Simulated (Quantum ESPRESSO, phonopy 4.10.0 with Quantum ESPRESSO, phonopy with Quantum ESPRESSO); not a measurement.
## WS2, 2 layers: zone-centre modes from displaced atoms

Is this structure of WS2, 2 layers stable at the zone centre?

Main program and level: Quantum ESPRESSO 7.5; DFT LDA, plane waves, GBRV ultrasoft pseudopotentials (first level).

### 1. Starting point

The cell holds 6 atoms: 2 W and 4 S. Cell: a = 3.155 Å, b = 3.155 Å, c = 24.300 Å, α = 90.0°, β = 90.0°, γ = 120.0°. Vacuum lies along c.

As a file:

```
CELL_PARAMETERS angstrom
1.57750 -2.73231 0.00000
1.57750 2.73231 0.00000
0.00000 0.00000 24.30000
ATOMIC_POSITIONS crystal
W 0.33333 0.66667 0.37325
W 0.66667 0.33333 0.62675
S 0.66667 0.33333 0.43786
S 0.66667 0.33333 0.30864
S 0.33333 0.66667 0.69136
S 0.33333 0.66667 0.56214
```

### 2. Relaxing the cell, Quantum ESPRESSO LDA

A level has its own equilibrium cell, which is sought here; levels that aren't relaxed below take the first one's cell. Plane waves with GBRV ultrasoft potentials: the basis doesn't move with the atoms and converges with the cutoff.

File relax.py:

```python
import os
import numpy as np
from ase.io import read, write
from ase.calculators.espresso import Espresso, EspressoProfile
from ase.constraints import FixSymmetry
from ase.optimize import BFGS
from ase.filters import FrechetCellFilter

def calculator(label):
    return Espresso(profile=EspressoProfile(command='mpirun -n 4 pw.x -nk 4', pseudo_dir=os.path.abspath('pseudo')), directory=label,
                    pseudopotentials={'W': 'W.upf', 'S': 'S.upf'}, kpts=(9, 9, 1),
                    input_data=dict(ecutwfc=54.0, ecutrho=324.0, occupations='smearing', smearing='gaussian', degauss=0.002, conv_thr=1e-10,
                                    mixing_beta=0.7, electron_maxstep=200, tprnfor=True, tstress=True))

atoms = read('POSCAR')
atoms.set_constraint(FixSymmetry(atoms, symprec=1e-3))
atoms.calc = calculator('relax')
opt = BFGS(FrechetCellFilter(atoms, mask=[1, 1, 0, 0, 0, 1]), trajectory='relax.traj')
if not opt.run(fmax=0.002, steps=80):
    raise RuntimeError('relaxation not converged')
print('cell', atoms.cell.cellpar().round(4), 'volume per atom', round(atoms.get_volume() / len(atoms), 4))
```

File POSCAR:

```
W  S 
 1.0000000000000000
     1.5774999999999999   -2.7323101489399035    0.0000000000000000
     1.5774999999999999    2.7323101489399035    0.0000000000000000
     0.0000000000000000    0.0000000000000000   24.3000000000000007
 W   S  
   2   4
Direct
  0.3333333333333333  0.6666666666666666  0.3732510288065844
  0.6666666666666666  0.3333333333333334  0.6267489711934157
  0.6666666666666666  0.3333333333333334  0.4378600823045268
  0.6666666666666666  0.3333333333333334  0.3086419753086420
  0.3333333333333333  0.6666666666666666  0.6913580246913581
  0.3333333333333333  0.6666666666666666  0.5621399176954732
```

On the command line:

```
python relax.py
```

The program printed:

```text
[banners, grids, parts of the stress and lines that vanish by symmetry left out]
[clock times left out]
Step          Energy          fmax
BFGS:    0    -5649.475188        0.426850
BFGS:    1    -5649.485047        0.349111
BFGS:    2    -5649.496449        0.129177
BFGS:    3    -5649.497403        0.113646
[...]
BFGS:   13    -5649.503605        0.005185
BFGS:   14    -5649.503607        0.000114
cell [  3.1273   3.1273  24.3     90.      90.     120.    ] volume per atom 34.3028
```

Wall time 15 min (4 MPI ranks of Arm Neoverse V1, shared host).

The steps of the relaxation:

| step | energy less that of the first step (eV) | largest force (eV/Å) | volume (Å³) |
| --- | --- | --- | --- |
| 1 | 0.0000 | 0.3645 | 209.48 |
| 2 | -0.0099 | 0.2313 | 209.05 |
| 3 | -0.0213 | 0.0953 | 207.76 |
| 4 | -0.0222 | 0.1011 | 207.56 |
| 5 | -0.0268 | 0.0566 | 205.78 |
| 6 | -0.0269 | 0.0257 | 205.71 |
| 7 | -0.0269 | 0.0139 | 205.69 |
| 8 | -0.0269 | 0.0203 | 205.69 |
| 9 | -0.0270 | 0.0479 | 205.68 |
| 10 | -0.0272 | 0.0807 | 205.69 |
| 11 | -0.0276 | 0.1048 | 205.72 |
| 12 | -0.0281 | 0.0945 | 205.77 |
| 13 | -0.0283 | 0.0458 | 205.81 |
| 14 | -0.0284 | 0.0052 | 205.82 |
| 15 | -0.0284 | 0.0001 | 205.82 |

| cell as run | before | after | change |
| --- | --- | --- | --- |
| a (Å) | 3.155 | 3.127 | -0.9 % |
| b (Å) | 3.155 | 3.127 | -0.9 % |

The atoms that moved most (Å, along periodic axes as changes of fractional coordinates times the final cell, across vacuum about the mean position):

| atom | dx | dy | dz | length |
| --- | --- | --- | --- | --- |
| S4 | 0.000 | 0.000 | 0.054 | 0.054 |
| S5 | 0.000 | 0.000 | -0.054 | 0.054 |
| W2 | 0.000 | 0.000 | -0.046 | 0.046 |
| W1 | 0.000 | 0.000 | 0.046 | 0.046 |
| S6 | 0.000 | 0.000 | -0.040 | 0.040 |
| S3 | 0.000 | 0.000 | 0.040 | 0.040 |

The relaxed structure:

```cif
data_structure
_symmetry_space_group_name_H-M 'P 1'
_symmetry_Int_Tables_number 1
_cell_length_a 3.1273
_cell_length_b 3.1273
_cell_length_c 24.3000
_cell_angle_alpha 90.000
_cell_angle_beta 90.000
_cell_angle_gamma 120.000
_cell_volume 205.82
loop_
_atom_site_label
_atom_site_type_symbol
_atom_site_fract_x
_atom_site_fract_y
_atom_site_fract_z
_atom_site_occupancy
W1 W 0.33333 0.66667 0.37513 1
W2 W 0.66667 0.33333 0.62487 1
S3 S 0.66667 0.33333 0.43952 1
S4 S 0.66667 0.33333 0.31085 1
S5 S 0.33333 0.66667 0.68915 1
S6 S 0.33333 0.66667 0.56048 1
```

Numbers from this step:

```yaml
area_per_atom: 1.412 Å²
```

The cutoff is raised for this step, since the stress converges more slowly than the forces and a low one would shrink the cell.

### 3. Displaced cells, Quantum ESPRESSO LDA (own cell)

At the zone centre all cells move alike, so single atoms of the unit cell are moved, by 0.02 Å along the few directions that symmetry leaves unlike. In this tall cell the chosen directions point almost along c, so the in-plane shifts are only some thousandths of an Å and the in-plane and shear modes carry more noise.

File forces.py:

```python
import os
import numpy as np
from ase.io import read, write
from ase.calculators.espresso import Espresso, EspressoProfile
from glob import glob

def calculator(label):
    return Espresso(profile=EspressoProfile(command='mpirun -n 4 pw.x -nk 4', pseudo_dir=os.path.abspath('pseudo')), directory=label,
                    pseudopotentials={'W': 'W.upf', 'S': 'S.upf'}, kpts=(9, 9, 1),
                    input_data=dict(ecutwfc=40.0, ecutrho=240.0, occupations='smearing', smearing='gaussian', degauss=0.002, conv_thr=1e-10,
                                    mixing_beta=0.7, electron_maxstep=200, tprnfor=True, tstress=False))

forces = []
for name in sorted(glob('POSCAR-*')):
    atoms = read(name, format='vasp')
    atoms.calc = calculator(name.replace('POSCAR', 'disp'))
    forces.append(atoms.get_forces())
    print(name, 'energy', round(atoms.get_potential_energy(), 6), 'eV  largest force', round(float(abs(forces[-1]).max()), 5), 'eV/A', flush=True)
np.save('forces.npy', np.array(forces))
```

File POSCAR:

```
W  S 
 1.0000000000000000
     1.5636597944132735   -2.7083382096764947    0.0000000000000000
     1.5636597944132735    2.7083382096764947    0.0000000000000000
     0.0000000000000000    0.0000000000000000   24.2999999999999972
 W   S  
   2   4
Direct
  0.3333333333333333  0.6666666666666666  0.3751272000000000
  0.6666666666666666  0.3333333333333333  0.6248728000000000
  0.6666666666666666  0.3333333333333333  0.4395165000000000
  0.6666666666666666  0.3333333333333333  0.3108466000000000
  0.3333333333333333  0.6666666666666666  0.6891534000000000
  0.3333333333333333  0.6666666666666666  0.5604835000000000
```

File displace.py:

```python
import phonopy
from phonopy.interface.calculator import read_crystal_structure, write_supercells_with_displacements

cell, info = read_crystal_structure('POSCAR', interface_mode='vasp')
ph = phonopy.Phonopy(cell, supercell_matrix=[1, 1, 1], primitive_matrix='P')
ph.generate_displacements(distance=0.02)
write_supercells_with_displacements('vasp', ph.supercell, ph.supercells_with_displacements)
ph.save('phonopy_disp.yaml')
print(len(ph.supercells_with_displacements), 'displaced supercells of', len(ph.supercell), 'atoms')
```

On the command line:

```
python displace.py
python forces.py
```

The program printed:

```text
POSCAR-001 energy -5649.339581 eV  largest force 0.67562 eV/A
POSCAR-002 energy -5649.339566 eV  largest force 0.67616 eV/A
POSCAR-003 energy -5649.342682 eV  largest force 0.36673 eV/A
POSCAR-004 energy -5649.342489 eV  largest force 0.38658 eV/A
POSCAR-005 energy -5649.342497 eV  largest force 0.38755 eV/A
POSCAR-006 energy -5649.342698 eV  largest force 0.36747 eV/A
```

It took 9.5 min on 4 MPI ranks; 38 min of CPU time.

The largest force components lie between 0.37 and 0.68 eV/Å. The forces are taken at 40 Ry, well under the cutoff of the relaxation, so they carry a larger basis error.

### 4. Force constants by phonopy, Quantum ESPRESSO LDA (own cell)

Forces over shifts give the constants, symmetry fills in the rest, and the drift of the forces is removed so that the acoustic modes vanish at Γ.

File phonons.py:

```python
import numpy as np
import phonopy

ph = phonopy.load('phonopy_disp.yaml', produce_fc=False, is_nac=False)
f = np.load('forces.npy')
ph.forces = f - f.mean(axis=1, keepdims=True)
ph.produce_force_constants()
ph.symmetrize_force_constants()
ph.run_qpoints([[0, 0, 0]])
print('THz', np.round(ph.qpoints.frequencies[0], 3))
ph.set_irreps([0, 0, 0], degeneracy_tolerance=0.05)
ph.show_irreps()
```

On the command line:

```
python phonons.py
```

The program printed:

```text
THz [-0.     0.     0.     0.609  0.609  0.95   8.95   8.95   8.99   8.99
 10.779 10.779 10.78  10.78  12.59  12.652 13.222 13.261]

-------------------------------
  Irreducible representations
-------------------------------
q-point: [0. 0. 0.]
Point group: -3m
Point group at q-point: -3m

Original rotation matrices:

     1         2         3         4         5         6
 --------  --------  --------  --------  --------  --------
  1  0  0  -1  0  0   0 -1  0   0  1  0  -1  1  0   1 -1  0
  0  1  0   0 -1  0   1 -1  0  -1  1  0  -1  0  0   1  0  0
  0  0  1   0  0 -1   0  0  1   0  0 -1   0  0  1   0  0 -1

     7         8         9        10        11        12
 --------  --------  --------  --------  --------  --------
  0  1  0   0 -1  0   1 -1  0  -1  1  0  -1  0  0   1  0  0
  1  0  0  -1  0  0   0 -1  0   0  1  0  -1  1  0   1 -1  0
  0  0 -1   0  0  1   0  0 -1   0  0  1   0  0 -1   0  0  1

Transformation matrix:

 1.000  0.000  0.000
 0.000  1.000  0.000
 0.000  0.000  1.000

Rotation matrices after transformation matrix:

     E         i        C3        S6        C3        S6
 --------  --------  --------  --------  --------  --------
  1  0  0  -1  0  0   0 -1  0   0  1  0  -1  1  0   1 -1  0
  0  1  0   0 -1  0   1 -1  0  -1  1  0  -1  0  0   1  0  0
  0  0  1   0  0 -1   0  0  1   0  0 -1   0  0  1   0  0 -1

    C2'       sgd       C2'       sgd       C2'       sgd
 --------  --------  --------  --------  --------  --------
  0  1  0   0 -1  0   1 -1  0  -1  1  0  -1  0  0   1  0  0
  1  0  0  -1  0  0   0 -1  0   0  1  0  -1  1  0   1 -1  0
  0  0 -1   0  0  1   0  0 -1   0  0  1   0  0 -1   0  0  1

Character table:

  1 (  -0.000): Not found. Try adjusting tolerance value in IRREPS.
    ( 3,   0.0) ( 3, 180.0) ( 0,   0.0) ( 0,   0.0) ( 0,   0.0) ( 0,   0.0)
    ( 1, 180.0) ( 1,   0.0) ( 1, 180.0) ( 1,   0.0) ( 1, 180.0) ( 1,   0.0)

  4 (   0.609): Eg
    ( 2,   0.0) ( 2,   0.0) ( 1, 180.0) ( 1, 180.0) ( 1, 180.0) ( 1, 180.0)
    ( 0,   0.0) ( 0,   0.0) ( 0,   0.0) ( 0,   0.0) ( 0,   0.0) ( 0,   0.0)

  6 (   0.950): A1g
    ( 1,   0.0) ( 1,   0.0) ( 1,   0.0) ( 1,   0.0) ( 1,   0.0) ( 1,   0.0)
    ( 1,   0.0) ( 1,   0.0) ( 1,   0.0) ( 1,   0.0) ( 1,   0.0) ( 1,   0.0)

  7 (   8.950): Not found. Try adjusting tolerance value in IRREPS.
    ( 4,   0.0) ( 0,   0.0) ( 2, 180.0) ( 0,   0.0) ( 2, 180.0) ( 0,   0.0)
    ( 0,   0.0) ( 0,   0.0) ( 0,   0.0) ( 0,   0.0) ( 0,   0.0) ( 0,   0.0)

 11 (  10.779): Not found. Try adjusting tolerance value in IRREPS.
    ( 4,   0.0) ( 0,   0.0) ( 2, 180.0) ( 0,   0.0) ( 2, 180.0) ( 0,   0.0)
    ( 0,   0.0) ( 0,   0.0) ( 0,   0.0) ( 0,   0.0) ( 0,   0.0) ( 0,   0.0)

 15 (  12.590): A2u
    ( 1,   0.0) ( 1, 180.0) ( 1,   0.0) ( 1, 180.0) ( 1,   0.0) ( 1, 180.0)
    ( 1, 180.0) ( 1,   0.0) ( 1, 180.0) ( 1,   0.0) ( 1, 180.0) ( 1,   0.0)

 16 (  12.652): A1g
    ( 1,   0.0) ( 1,   0.0) ( 1,   0.0) ( 1,   0.0) ( 1,   0.0) ( 1,   0.0)
    ( 1,   0.0) ( 1,   0.0) ( 1,   0.0) ( 1,   0.0) ( 1,   0.0) ( 1,   0.0)

 17 (  13.222): Not found. Try adjusting tolerance value in IRREPS.
    ( 2,   0.0) ( 0,   0.0) ( 2,   0.0) ( 0,   0.0) ( 2,   0.0) ( 0,   0.0)
    ( 0,   0.0) ( 2,   0.0) ( 0,   0.0) ( 2,   0.0) ( 0,   0.0) ( 2,   0.0)
```

Numbers from this step:

```yaml
highest_optical_zone_centre_mode_no_lo_to_term: 442.4 cm⁻¹
lowest_optical_zone_centre_mode: 20.32 cm⁻¹
```

No LO-TO term; unit eigenvectors of the mass-weighted matrix. The modes at Γ (shares of kinetic energy by element, %):

| mode | frequency (cm⁻¹) | W % | S % |
| --- | --- | --- | --- |
| 1 | 0.0 | 74 | 26 |
| 2 | 0.0 | 74 | 26 |
| 3 | 0.0 | 74 | 26 |
| 4 | 20.3 | 74 | 26 |
| 5 | 20.3 | 74 | 26 |
| 6 | 31.7 | 75 | 25 |
| 7 | 298.5 | 0 | 100 |
| 8 | 298.5 | 0 | 100 |
| 9 | 299.9 | 0 | 100 |
| 10 | 299.9 | 0 | 100 |
| 11 | 359.6 | 26 | 74 |
| 12 | 359.6 | 26 | 74 |
| 13 | 359.6 | 26 | 74 |
| 14 | 359.6 | 26 | 74 |
| 15 | 419.9 | 0 | 100 |
| 16 | 422.0 | 0 | 100 |
| 17 | 441.0 | 26 | 74 |
| 18 | 442.4 | 25 | 75 |

Displacements in mode 4 (20.3 cm⁻¹), the largest set to 1:
```
W1  -0.99  0.41  0.00
W2   0.99 -0.41  0.00
S3  -0.98  0.40  0.00
S4  -1.00  0.41  0.00
S5   1.00 -0.41  0.00
S6   0.98 -0.40  0.00
```

Displacements in mode 17 (441.0 cm⁻¹), the largest set to 1:
```
W1   0.00  0.00 -0.32
W2   0.00  0.00 -0.32
S3   0.00  0.00  0.85
S4   0.00  0.00  1.00
S5   0.00  0.00  1.00
S6   0.00  0.00  0.85
```

The lowest optical mode at Γ lies at 20 cm⁻¹. The 3 lowest optical modes, in which whole layers slide or breathe, lie at 20 and 32 cm⁻¹.

### 5. The level's own cell, Quantum ESPRESSO PBEsol

A level has its own equilibrium cell, which is sought here; levels that aren't relaxed below take the first one's cell. Plane waves with GBRV ultrasoft potentials: the basis doesn't move with the atoms and converges with the cutoff.

The potential files change with the level, under the same file names as before.

This step: DFT PBEsol, plane waves, GBRV ultrasoft pseudopotentials (Quantum ESPRESSO 7.5).

relax.py is that of step 2.

POSCAR is that of step 3.

On the command line:

```
python relax.py
```

The program printed:

```text
[banners, grids, parts of the stress and lines that vanish by symmetry left out]
[clock times left out]
Step          Energy          fmax
BFGS:    0    -5639.967860        0.310702
BFGS:    1    -5639.972887        0.251611
BFGS:    2    -5639.978920        0.098840
BFGS:    3    -5639.979607        0.101602
[...]
BFGS:   14    -5639.991057        0.006432
BFGS:   15    -5639.991055        0.001295
cell [  3.1465   3.1465  24.3     90.      90.     120.    ] volume per atom 34.7253
```

Elapsed: 16 min, on 4 MPI ranks; 62 min of CPU time.

Step by step:

| step | energy less that of the first step (eV) | largest force (eV/Å) | volume (Å³) |
| --- | --- | --- | --- |
| 1 | 0.0000 | 0.2693 | 205.82 |
| 2 | -0.0050 | 0.1723 | 206.12 |
| 3 | -0.0111 | 0.0877 | 207.02 |
| 4 | -0.0117 | 0.1016 | 207.23 |
| 5 | -0.0146 | 0.1061 | 208.41 |
| 6 | -0.0153 | 0.0611 | 208.76 |
| 7 | -0.0155 | 0.0326 | 208.81 |
| 8 | -0.0156 | 0.0400 | 208.78 |
| 9 | -0.0159 | 0.0530 | 208.69 |
| 10 | -0.0166 | 0.0793 | 208.57 |
| 11 | -0.0179 | 0.1274 | 208.38 |
| 12 | -0.0202 | 0.1432 | 208.19 |
| 13 | -0.0225 | 0.0911 | 208.16 |
| 14 | -0.0232 | 0.0270 | 208.28 |
| 15 | -0.0232 | 0.0064 | 208.34 |
| 16 | -0.0232 | 0.0013 | 208.35 |

| cell as run | before | after | change |
| --- | --- | --- | --- |
| a (Å) | 3.127 | 3.147 | +0.6 % |
| b (Å) | 3.127 | 3.147 | +0.6 % |

The atoms that moved most (Å, along periodic axes as changes of fractional coordinates times the final cell, across vacuum about the mean position):

| atom | dx | dy | dz | length |
| --- | --- | --- | --- | --- |
| S4 | 0.000 | 0.000 | -0.141 | 0.141 |
| S5 | 0.000 | 0.000 | 0.141 | 0.141 |
| W2 | 0.000 | 0.000 | 0.135 | 0.135 |
| W1 | 0.000 | 0.000 | -0.135 | 0.135 |
| S6 | 0.000 | 0.000 | 0.131 | 0.131 |
| S3 | 0.000 | 0.000 | -0.131 | 0.131 |

Final coordinates:

```
CELL_PARAMETERS angstrom
1.57326 -2.72496 0.00000
1.57326 2.72496 0.00000
0.00000 0.00000 24.30000
ATOMIC_POSITIONS crystal
W 0.33333 0.66667 0.36957
W 0.66667 0.33333 0.63043
S 0.66667 0.33333 0.43414
S 0.66667 0.33333 0.30504
S 0.33333 0.66667 0.69496
S 0.33333 0.66667 0.56586
```

Worked out from the results:

| Property | Result |
| --- | --- |
| area per atom | 1.429 Å² |

The cutoff is raised for this step, since the stress converges more slowly than the forces and a low one would shrink the cell.

### 6. Forces on displaced atoms, Quantum ESPRESSO PBEsol (own cell)

In this tall cell the chosen directions point almost along c, so the in-plane shifts are only some thousandths of an Å and the in-plane and shear modes carry more noise.

forces.py is that of step 3.

File POSCAR:

```
W  S 
 1.0000000000000000
     1.5732582685259127   -2.7249632545147198    0.0000000000000000
     1.5732582685259127    2.7249632545147198    0.0000000000000000
     0.0000000000000000    0.0000000000000000   24.2999999999999972
 W   S  
   2   4
Direct
  0.3333333333333333  0.6666666666666666  0.3695679000000000
  0.6666666666666666  0.3333333333333333  0.6304321000000001
  0.6666666666666666  0.3333333333333333  0.4341394000000000
  0.6666666666666666  0.3333333333333333  0.3050445000000000
  0.3333333333333333  0.6666666666666666  0.6949554999999999
  0.3333333333333333  0.6666666666666666  0.5658606000000000
```

displace.py is that of step 3.

On the command line:

```
python displace.py
python forces.py
```

The program printed:

```text
POSCAR-001 energy -5639.831391 eV  largest force 0.66375 eV/A
POSCAR-002 energy -5639.831393 eV  largest force 0.66352 eV/A
POSCAR-003 energy -5639.834491 eV  largest force 0.35604 eV/A
POSCAR-004 energy -5639.834229 eV  largest force 0.38034 eV/A
POSCAR-005 energy -5639.834225 eV  largest force 0.38078 eV/A
POSCAR-006 energy -5639.834479 eV  largest force 0.35756 eV/A
```

Elapsed: 9.5 min, on 4 MPI ranks; 38 min of CPU time.

The largest force components lie between 0.36 and 0.66 eV/Å. The forces are taken at 40 Ry, well under the cutoff of the relaxation, so they carry a larger basis error.

[end of part 1 of 2]

[Host names and launcher messages were left out of these logs when they were recorded.]

[Logs are printed without paths, hosts, clocks, repeated set-up lines and the standing remarks that a program may print on its own settings, such as how far it seeks lower states.]

[Hosts, paths, dates, database ids (printed as entryN), source tags and the programs' standing remarks are cut or masked in the printed files.]
